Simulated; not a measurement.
# Starting-point dependence of the GW gap of LiMgBN2 (I-4m2)

Aim: G0W0 for LiMgBN2 (I-4m2) on several starting functionals, at one mesh, band count and screening cutoff.

Main program and level: unnamed code; G0W0 on several functionals, plane waves, PAW.

## (1) Starting point

Symmetry: I-4m2, No. 119, tetragonal system. The conventional cell has a = 3.819 Å, b = 3.819 Å, c = 8.887 Å, α = 90.00°, β = 90.00°, γ = 90.00°. Li has 4 N at 2.10 Å nearest. Nearest to Mg lie 4 N at 2.10 Å. Nearest to B lie 2 N at 1.34 Å. Nearest to N lie 1 B at 1.34 Å and 2 Li at 2.10 Å and 2 Mg at 2.10 Å. Farther neighbours and most contacts between anions are not listed.

Coordinates:

```
Li Mg B N
1.0
    -1.90966    1.90966    4.44352
     1.90966   -1.90966    4.44352
     1.90966    1.90966   -4.44352
Li Mg B N
1 1 1 2
Direct
  0.25000 0.75000 0.50000
  0.75000 0.25000 0.50000
  0.50000 0.50000 0.00000
  0.65126 0.65126 0.00000
  0.34874 0.34874 0.00000
```

The cell and positions are those that the Materials Project relaxed with its own functionals (PBE, PBE+U or r2SCAN), kept fixed.

## (2) G0W0 on LDA

Now the one-shot GW correction: screening in the RPA, then the self-energy of the levels asked for. This step takes PAW set soft_1 files.

This step: G0W0 on LDA, plane waves, PAW; PAW set soft_1.

input.yaml reads:

```yaml
crystal:
  lattice:
    - [-1.909656, 1.909656, 4.443522]
    - [1.909656, -1.909656, 4.443522]
    - [1.909656, 1.909656, -4.443522]
  atoms:
    - { symbol: Li, position: [0.25, 0.75, 0.5] }
    - { symbol: Mg, position: [0.75, 0.25, 0.5] }
    - { symbol: B, position: [0.5, 0.5, 0.0] }
    - { symbol: "N", position: [0.6512635, 0.6512635, 0.0] }
    - { symbol: "N", position: [0.3487365, 0.3487365, 0.0] }
kpoints:
  mp_grid: { grid: [6, 6, 6] }
hamiltonian:
  xc: lda
  pseudopotentials: { kind: paw, paw: { folder: soft_1 }, xc_functional: pbe }
scf:
  occupations: { method: fixed }
gw:
  n_empty_bands: 147
  ecut_chi: 100
  qp_bands: [v2, c2]
  qp_kpoints: band_edges
  screening: { model: contour_deformation }
```

The run is started by

```bash
dft run input.yaml --threads 2 --pin off --max-ram 92160MiB --backend cuda --events-out ev --progress --plain --runs-dir out --devices 1 --max-vram 13GiB
```

Numbers of over 12 decimals in the logs are rounded to 6 here.

The log of the run:

```text
GPUs: using 1 of 1 available (devices: 1).
Engine: dft, x86_64-unknown-linux-gnu
Pseudopotentials: kind: paw
Pseudopotential: Li, paw, valence charge 3, recommended cutoff 420 eV (normal), soft_1/Li.paw
Pseudopotential: Mg, paw, valence charge 10, recommended cutoff 420 eV (normal), soft_1/Mg.paw
Pseudopotential: B, paw, valence charge 3, recommended cutoff 420 eV (normal), soft_1/B.paw
Pseudopotential: N, paw, valence charge 5, recommended cutoff 420 eV (normal), soft_1/N.paw
Functional definition: SPW92
  exchange = slater_x
  correlation = pw_c
device memory: the entry about to start is reckoned to put 0.8 GiB on a device that reports 41.6 GiB free (of which the cap on the GPU budget leaves the run 13.0 GiB)
GPU FFT provider: cuFFT
GPU libraries: cuBLAS 13.8.2, cuFFT 12.4.0, cuSOLVER 12.3.4
Crystal: 5 atoms, lattice volume = 64.818 Å³
Basis set: ecut = 420 eV, 1283 PW (Γ)
Bands: 18, of which v1, the nominal top of the filled ones, is band 13 counted from 1 (12 counted from 0)
Symmetry: 8 space group operations
Space group: I-4m2 (ITA 119), of the structure as read, at distance tolerance 4.0e-5 Å
k-points: 30 of 216 (time reversal used)
Non-local potential: Li, projectors of the file, l = 0: 3, l = 1: 2, l = 2: 1
Non-local potential: Mg, projectors of the file, l = 0: 3, l = 1: 2, l = 2: 1
Non-local potential: B, projectors of the file, l = 0: 2, l = 1: 2, l = 2: 1
Non-local potential: N, projectors of the file, l = 0: 2, l = 1: 2, l = 2: 1
PAW form: soft (Blöchl's): semilocal exchange-correlation on the pseudo side does not see the compensation charge
PAW frozen core: Mg, regenerated for the run's functional, and the local potential with it (the file was generated under x = pbe(κ = 0.804, μ = 0.219515), c = pbe(β = 0.066725))
PAW frozen core: B, regenerated for the run's functional, and the local potential with it (the file was generated under x = pbe(κ = 0.804, μ = 0.219515), c = pbe(β = 0.066725))
PAW frozen core: N, regenerated for the run's functional, and the local potential with it (the file was generated under x = pbe(κ = 0.804, μ = 0.219515), c = pbe(β = 0.066725))
PAW one-centre angular grid: Li, 110 points (default); XC on 64 Gauss nodes
PAW one-centre angular grid: Mg, 110 points (default); XC on 64 Gauss nodes
PAW one-centre angular grid: B, 110 points (default); XC on 64 Gauss nodes
PAW one-centre angular grid: N, 110 points (default); XC on 64 Gauss nodes
Initial density: superposition of atomic densities (chi_scale 0.1, normalization cell, long waves kept (reshape's long-wave potential 0.02 eV rms))
Initial wavefunctions: pseudopotential atomic-orbital guess
GPU buffer pool allocated for 46656 grid points (all kernels)
GPU transforms: local potential and band sums: pruned to the plane-wave sphere, on 36×36×36
Functional: x = slater, c = lda
SCF iter   1: F=—  HF=-3008.439326 eV  |F-HF|=—  |Δ(HF+E_count)|=         —  Δρ=9.90e-2  dr2=8.75e0  ethr=3.10e-3  ⟨swp⟩=5.0  Hψ=2607  notcnv=0  defer=78
preconditioner: auto → none  [insulator: Δε(μ)=4.492 eV  Ē_g=13.361 eV  n_scr=14 (ndim 8)  ℏωp=18.4 eV  f_vac=0.001  ε∞_Penn≈2.9]
SCF iter   2: F=—  HF=-3006.353274 eV  |F-HF|=—  |Δ(HF+E_count)|=    2.09e0  Δρ=7.23e-2  dr2=2.65e0  ethr=3.10e-3  ⟨swp⟩=3.1  Hψ=1389  notcnv=0  defer=79
SCF iter   3: F=—  HF=-3005.683833 eV  |F-HF|=—  |Δ(HF+E_count)|=   6.69e-1  Δρ=1.87e-2  dr2=2.15e-1  ethr=3.10e-3  ⟨swp⟩=2.0  Hψ=1115  notcnv=0  defer=52
SCF iter   4: F=—  HF=-3005.629568 eV  |F-HF|=—  |Δ(HF+E_count)|=   5.43e-2  Δρ=3.54e-3  dr2=9.21e-3  ethr=8.25e-4  ⟨swp⟩=2.8  Hψ=809  notcnv=0  defer=84
SCF iter   5: F=—  HF=-3005.628337 eV  |F-HF|=—  |Δ(HF+E_count)|=   1.23e-3  Δρ=9.34e-4  dr2=3.24e-4  ethr=3.54e-5  ⟨swp⟩=2.0  Hψ=774  notcnv=0  defer=90
SCF iter   6: F=—  HF=-3005.628459 eV  |F-HF|=—  |Δ(HF+E_count)|=   1.22e-4  Δρ=2.02e-4  dr2=1.67e-5  ethr=1.25e-6  ⟨swp⟩=2.0  Hψ=957  notcnv=0  defer=90
SCF iter   7: F=—  HF=-3005.628472 eV  |F-HF|=—  |Δ(HF+E_count)|=   1.34e-5  Δρ=1.82e-5  dr2=1.10e-7  ethr=6.41e-8  ⟨swp⟩=2.2  Hψ=811  notcnv=0  defer=49
SCF iter   8: F=-3005.628472 eV  HF=-3005.628472 eV  |F-HF|=1.08e-9  |Δ(HF+E_count)|=   1.20e-7  Δρ=1.36e-6  dr2=1.91e-9  ethr=3.85e-10  ⟨swp⟩=8.5  Hψ=2144  notcnv=0
SCF 1 converged in 8 iterations: F = -3005.628472 eV  dr2 = 1.91e-9
  greatest PAW one-centre occupation: 1.000 electrons in one spin orbital (limit 2), on the Li atom at site 0 (counted from 0), in its partial waves of l = 0
device memory: the entry about to start is reckoned to put 0.8 GiB (of the 0.9 GiB reckoned in all, the device holds 0.1 GiB already) on a device that reports 42.1 GiB free (of which the cap on the GPU budget leaves the run 13.0 GiB)
NSCF: frozen V_eff on 30 k-points, pencils in batches of 32, up to order 72
the band table was solved once the SCF had ended and its energy, with any forces and stress, was formed, with the checks that follow a solve (2856 applications of the Hamiltonian). They found nothing against the state; the energy, forces and stress were not computed again (output.eigenvalues in the input reference)
device memory: the entry about to start is reckoned to put 2.8 GiB on a device that reports 42.7 GiB free (of which the cap on the GPU budget leaves the run 13.0 GiB)
NSCF: frozen V_eff on 30 k-points
G₀W₀ screening: q 1/30
[... further progress lines ...]
device memory: the entry about to start is reckoned to put 0.4 GiB on a device that reports 24.5 GiB free (of which the cap on the GPU budget leaves the run 13.0 GiB)
NSCF: frozen V_eff on 1 k-points
device memory: the entry about to start is reckoned to put 0.4 GiB on a device that reports 24.5 GiB free (of which the cap on the GPU budget leaves the run 13.0 GiB)
NSCF: frozen V_eff on 1 k-points
device memory: the entry about to start is reckoned to put 0.4 GiB on a device that reports 24.5 GiB free (of which the cap on the GPU budget leaves the run 13.0 GiB)
NSCF: frozen V_eff on 1 k-points
SCF converged after 8 iterations
Free energy (F): -3005.628472 eV
Harris-Foulkes:  -3005.628472 eV  (|F-HF|=1.08e-9)
Internal energy: -3005.628472 eV  (E = F + TS)
E sigma→0 (E₀):  -3005.628472 eV
Fermi energy:    2.783955 eV
--- Per-component energies (eV) ---
  E_band       = -483.675656
  E_kinetic    = 393.081100
  E_local      = -2695.431404  (includes V_loc(G=0)·N_el)
  E_nonlocal   = 258.496427
  E_hartree    = 949.377580
  E_xc         = -184.583004
  E_vxc        = -232.930854  (∫ρ·V_xc dr)
  E_paw        = -611.336725  (= ΣΔE_a)
  E_vpaw       = -105.647033  (= ΣTr[D̂ρ^β])
  E_aug_tail   = 0.001917  (compensation charges beyond the density's cutoff)
  E_ewald      = -1115.590766
  E_core_change = 0.356402  (= ΣΔE_core)
  E_smearing   = -0.000000  (= −TS)
  E_closure    = -0.000000  (closes the sum)
  Σ components = -3005.628472   (vs F -3005.628472, Δ=0.00e0)
--- Band table (eV; the first three rows and the last of 30) ---
  k-point 0: bands = [... 9 lower, 0.6611, 0.6611, 1.4030, 1.4030, 5.1908, 8.5787, 10.5186, 10.5186, ... 1 higher]
  k-point 1: bands = [... 9 lower, 0.1277, 0.4358, 1.2500, 1.8170, 6.2897, 9.3237, 9.7180, 9.8328, ... 1 higher]
  k-point 2: bands = [... 9 lower, -0.4431, -0.0042, 0.9712, 2.2059, 7.3750, 9.3106, 9.4042, 10.7831, ... 1 higher]
  k-point 29: bands = [... 9 lower, -0.1430, -0.1430, 2.7840, 2.7840, 6.0496, 8.9403, 9.2158, 9.2158, ... 1 higher]
--- G₀W₀: contour deformation, 6 samples at zero and on the imaginary axis and 3 off it, 216 q-points, 147 empty bands' worth ---
  eigenvalues of the whole cell's RPA ε∞ on this k-mesh (on a slab, of 1 + 4πα/V) = 2.7270, 2.7270, 3.6343; static W/v taken at q = 0 is 0.337893
  bands read: the sum over 160 bands ends inside a degenerate multiplet in 1 slot, whose members it reads at an even weight; the widest, k=25: bands 160 to 161 (counted from 1) at 1/2 each
  gw.qp_kpoints: band_edges: 15 of 30 stored k-points solved, in 1 pass; an edge of the gap read off the rows below is read off those points alone
    valence top: of the k-points left out ik 6 came nearest to being solved in a further pass, in band 13 (counted from 1, as in the quasiparticle table): it holds the edge there only if its correction is more favourable than any solved in that band by at least 0.543 eV; those differ by 0.186 eV
    conduction bottom: of the k-points left out ik 4 came nearest to being solved in a further pass, in band 14 (counted from 1, as in the quasiparticle table): it holds the edge there only if its correction is more favourable than any solved in that band by at least 0.586 eV; those differ by 0.459 eV
    ik  band        ε_KS         Σx   Σc(E_QP)       V_xc       Z   E_QP_lin       E_QP  E_QP is
     0    12      1.4030   -19.7022     3.0206   -15.6786  0.7638     0.3841     0.4000  root
     0    13      1.4030   -19.7022     3.0206   -15.6786  0.7638     0.3841     0.4000  root
     0    14      5.1908    -5.4053    -3.2398    -9.5123  0.8351     6.0646     6.0580  root
     0    15      8.5787    -3.8729    -3.8120    -8.7852  0.8287     9.6940     9.6790  root
     3    12      0.8448   -19.3674     3.1744   -15.0613  0.7593    -0.3107    -0.2869  root
     3    13      2.3253   -20.0105     2.7412   -16.3509  0.7734     1.3962     1.4070  root
     3    14      7.6192    -3.3555    -3.4723    -7.6261  0.8359     8.4242     8.4175  root
     3    15      8.3141    -6.5812    -3.9958   -12.0433  0.8076     9.8058     9.7803  root
    11    12      1.6635   -19.9426     2.9482   -15.9871  0.7683     0.6416     0.6563  root
    11    13      2.1439   -20.2123     2.8292   -16.4804  0.7698     1.2305     1.2413  root
    11    14      7.9295    -6.3726    -3.6313   -11.2612  0.8130     9.2055     9.1867  root
    11    15      8.3004    -5.7248    -3.7378   -10.6278  0.8143     9.4835     9.4655  root
    15    12      1.8614   -19.9046     2.8511   -16.1165  0.7684     0.9121     0.9244  root
    15    13      1.8614   -19.9046     2.8511   -16.1165  0.7684     0.9121     0.9244  root
    15    14      5.4510    -5.6216    -3.2066    -9.7305  0.8330     6.3605     6.3532  root
    15    15      8.5919    -4.3279    -3.8432    -9.2593  0.8259     9.6947     9.6800  root
    16    12      1.6779   -19.4390     2.8470   -15.5947  0.7693     0.6661     0.6806  root
    16    13      1.7659   -19.8277     2.8847   -15.9477  0.7692     0.7565     0.7706  root
    16    14      7.9733    -4.4763    -3.4673    -8.9160  0.8240     8.9566     8.9457  root
    16    15      8.7538    -6.7001    -3.9828   -12.1157  0.8023    10.2142    10.1865  root
    18    12      1.9284   -20.0038     2.8653   -16.1787  0.7703     0.9560     0.9686  root
    18    13      2.3306   -20.3257     2.7762   -16.6725  0.7710     1.4437     1.4536  root
    18    14      7.0244    -5.7541    -3.4166   -10.2582  0.8225     8.1247     8.1119  root
    18    15      9.0085    -6.3670    -4.0382   -11.7783  0.8049    10.4071    10.3815  root
[...]
28    12      2.3397   -20.4186     2.8014   -16.7303  0.7714     1.4427     1.4528  root
    28    13      2.6662   -20.4612     2.6865   -16.9306  0.7736     1.8134     1.8220  root
    28    14      6.6111    -5.4490    -3.3318    -9.8169  0.8264     7.6583     7.6472  root
    28    15      8.8969    -6.2467    -4.2354   -12.0102  0.8051    10.4549    10.4248  root
    29    12      2.7840   -20.6322     2.6683   -17.1471  0.7735     1.9593     1.9671  root
    29    13      2.7840   -20.6322     2.6683   -17.1471  0.7735     1.9593     1.9671  root
    29    14      6.0496    -5.2136    -3.2433    -9.4016  0.8323     7.0029     6.9942  root
    29    15      8.9403    -6.4304    -3.9238   -11.5477  0.8128    10.1520    10.1337  root
```

It took 25 s on 1 × NVIDIA H100 80GB HBM3 (shared by 6 runs) with 2 threads of AMD EPYC 7R13 (Zen 3), shared host; peak memory 1.3 GiB.

In the SCF lines HF is the Harris–Foulkes energy and dr2 the Hartree energy of the density residual, in eV; the loop may stop once dr2 is under the threshold and the program's other checks hold. Hψ counts applications of the Hamiltonian.

This step gave:

| Item | Value |
| --- | --- |
| bands summed | 160 |
| RPA ε∞ on this mesh (eigenvalues) | 2.727, 2.727, 3.634 |
| plane waves in the screening matrix | 147 |
| q-points in the mesh | 216 |
| G0W0 gap on the mesh | 4.091 eV |
| k of the valence top | -0.5, -0.5, -0.5 |
| k of the conduction bottom | 0, 0, 0 |
| starting gap on the mesh | 2.407 eV |
| Z at the valence top | 0.7735 |
| Z at the conduction bottom | 0.8351 |
| least direct G0W0 gap on the computed points | 5.027 eV |

The gap on the mesh goes from 2.41 eV to 4.09 eV, a correction of +1.68 eV. Between the two edge states, bare exchange in place of the xc potential would open the gap by 7.59 eV, and correlation takes back 5.91 eV.

## (3) G0W0 on PBEsol

One-shot GW remembers its start. Another functional's orbitals and levels show by how much.

This step: G0W0 on PBEsol, plane waves, PAW; PAW set soft_1.

input.yaml: that of step 2 with these lines changed.

```diff
@@ -14,3 +14,3 @@
 hamiltonian:
-  xc: lda
+  xc: pbesol
   pseudopotentials: { kind: paw, paw: { folder: soft_1 }, xc_functional: pbe }
```

The log of the run:

```text
GPUs: using 1 of 1 available (devices: 1).
[...]
GPU FFT provider: cuFFT
GPU libraries: cuBLAS 13.8.2, cuFFT 12.4.0, cuSOLVER 12.3.4
Crystal: 5 atoms, lattice volume = 64.818 Å³
Basis set: ecut = 420 eV, 1283 PW (Γ)
Bands: 18, of which v1, the nominal top of the filled ones, is band 13 counted from 1 (12 counted from 0)
Symmetry: 8 space group operations
[...]
k-points: 30 of 216 (time reversal used)
[...]
GPU buffer pool allocated for 46656 grid points (all kernels)
[...]
SCF iter   1: F=—  HF=-3031.940580 eV  |F-HF|=—  |Δ(HF+E_count)|=         —  Δρ=9.77e-2  dr2=8.48e0  ethr=3.10e-3  ⟨swp⟩=5.0  Hψ=2543  notcnv=0  defer=78
[...]
SCF iter   8: F=-3029.378269 eV  HF=-3029.378269 eV  |F-HF|=3.26e-9  |Δ(HF+E_count)|=   5.27e-7  Δρ=3.14e-6  dr2=4.78e-9  ethr=3.85e-10  ⟨swp⟩=9.8  Hψ=2325  notcnv=0
SCF 1 converged in 8 iterations: F = -3029.378269 eV  dr2 = 4.78e-9
[...]
NSCF: frozen V_eff on 30 k-points, pencils in batches of 32, up to order 72
[...]
NSCF: frozen V_eff on 30 k-points
G₀W₀ screening: q 1/30
[... further progress lines ...]
[...]
SCF converged after 8 iterations
Free energy (F): -3029.378269 eV
[...]
Internal energy: -3029.378269 eV  (E = F + TS)
E sigma→0 (E₀):  -3029.378269 eV
Fermi energy:    3.002723 eV
[...]
--- Band table (eV; the first three rows and the last of 30) ---
  k-point 0: bands = [... 9 lower, 0.8803, 0.8803, 1.6320, 1.6320, 5.4734, 8.9369, 10.8170, 10.8170, ... 1 higher]
  k-point 1: bands = [... 9 lower, 0.3462, 0.6582, 1.4773, 2.0424, 6.5751, 9.6709, 10.0148, 10.1420, ... 1 higher]
  k-point 2: bands = [... 9 lower, -0.2123, 0.2237, 1.1953, 2.4333, 7.6807, 9.5925, 9.6967, 11.1105, ... 1 higher]
  k-point 29: bands = [... 9 lower, 0.0809, 0.0809, 3.0027, 3.0027, 6.3913, 9.2515, 9.5154, 9.5154, ... 1 higher]
[...]
0    12      1.6320   -19.7147     3.0667   -15.4560  0.7661     0.4175     0.4400  root
     0    13      1.6320   -19.7147     3.0667   -15.4560  0.7661     0.4175     0.4400  root
     0    14      5.4734    -5.3777    -3.1871    -9.2317  0.8369     6.1440     6.1403  root
     0    15      8.9369    -3.8349    -3.7283    -8.3955  0.8305     9.7773     9.7692  root
     3    12      1.0674   -19.3678     3.2176   -14.8407  0.7616    -0.2739    -0.2422  root
     3    13      2.5534   -20.0249     2.7864   -16.1306  0.7755     1.4297     1.4456  root
     3    14      7.9368    -3.3430    -3.4114    -7.3193  0.8376     8.5049     8.5017  root
     3    15      8.5944    -6.5473    -3.9100   -11.7398  0.8097     9.8955     9.8769  root
[...]
29    12      3.0027   -20.6305     2.7135   -16.9139  0.7757     1.9878     1.9997  root
    29    13      3.0027   -20.6305     2.7135   -16.9139  0.7757     1.9878     1.9997  root
    29    14      6.3913    -5.1517    -3.1832    -9.0271  0.8340     7.0879     7.0834  root
    29    15      9.2515    -6.3602    -3.8433   -11.1770  0.8150    10.2370    10.2250  root
```

Run time: 26 s. Hardware: 1 × NVIDIA H100 80GB HBM3 (shared by 6 runs) with 2 threads; peak memory 1.3 GiB.

Numbers from this step:

* bands summed: 160
* RPA ε∞ on this mesh (eigenvalues): 2.685, 2.685, 3.590
* plane waves in the screening matrix: 147
* q-points in the mesh: 216
* G0W0 gap on the mesh: 4.141 eV
* k of the valence top: -0.5, -0.5, -0.5
* k of the conduction bottom: 0, 0, 0
* starting gap on the mesh: 2.471 eV
* Z at the valence top: 0.7757
* Z at the conduction bottom: 0.8369
* least direct G0W0 gap on the computed points: 5.084 eV

Against the run with 6×6×6 mesh, 147 empty bands, screening to 100 eV, PAW set soft_1 files on LDA, the gap moves by +0.05 eV, while the start moved by +0.06 eV.

## (4) G0W0 on PBE

This step: G0W0 on PBE, plane waves, PAW; PAW set soft_1.

input.yaml: that of step 3 with these lines changed.

```diff
@@ -14,4 +14,4 @@
 hamiltonian:
-  xc: pbesol
-  pseudopotentials: { kind: paw, paw: { folder: soft_1 }, xc_functional: pbe }
+  xc: pbe
+  pseudopotentials: { kind: paw, paw: { folder: soft_1 } }
 scf:
```

The log of the run:

```text
GPUs: using 1 of 1 available (devices: 1).
[...]
GPU FFT provider: cuFFT
GPU libraries: cuBLAS 13.8.2, cuFFT 12.4.0, cuSOLVER 12.3.4
Crystal: 5 atoms, lattice volume = 64.818 Å³
Basis set: ecut = 420 eV, 1283 PW (Γ)
Bands: 18, of which v1, the nominal top of the filled ones, is band 13 counted from 1 (12 counted from 0)
Symmetry: 8 space group operations
[...]
k-points: 30 of 216 (time reversal used)
[...]
3    15      8.7533    -6.5553    -3.8770   -11.6790  0.8115    10.0169    10.0000  root
[...]
29    12      3.1055   -20.6970     2.7089   -16.9939  0.7776     2.0998     2.1112  root
    29    13      3.1055   -20.6970     2.7089   -16.9939  0.7776     2.0998     2.1112  root
    29    14      6.6501    -5.0798    -3.1458    -8.7629  0.8362     7.1899     7.1873  root
    29    15      9.4436    -6.3606    -3.7985   -11.0508  0.8174    10.3450    10.3353  root
[key lines of the parts left out:]
SCF converged after 8 iterations
Free energy (F): -3057.063799 eV
Fermi energy:    3.105453 eV
```

Wall time 28 s (1 × NVIDIA H100 80GB HBM3 (shared by 6 runs) with 2 threads); peak memory 1.3 GiB; 41 s of CPU time.

This step gave:

- bands summed: 160
- RPA ε∞ on this mesh (eigenvalues): 2.630, 2.630, 3.533
- plane waves in the screening matrix: 147
- G0W0 gap on the mesh: 4.133 eV
- k of the valence top: -0.5, -0.5, -0.5
- k of the conduction bottom: 0, 0, 0
- starting gap on the mesh: 2.603 eV
- least direct G0W0 gap on the computed points: 5.076 eV

Against the run with 6×6×6 mesh, 147 empty bands, screening to 100 eV, PAW set soft_1 files on PBEsol, the gap moves by −0.008 eV, while the start moved by +0.13 eV.

(Continued in part 2 of 2.)

[Paths, hosts, dates, memory and timing lines, banners, echoed tables and standing remarks are left out of the program output.]

[Logs are printed without paths, hosts, clocks, repeated set-up lines and the standing remarks that a program may print on its own settings, such as how far it seeks lower states.]

[Runs of the session that timed out or met a known fault of the program may be left out.]

[Cells called generated may have been cut or substituted from an entry of the Crystallography Open Database or the Materials Project.]

[Hosts, paths, dates, database ids (printed as entryN), source tags and the programs' standing remarks are cut or masked in the printed files.]
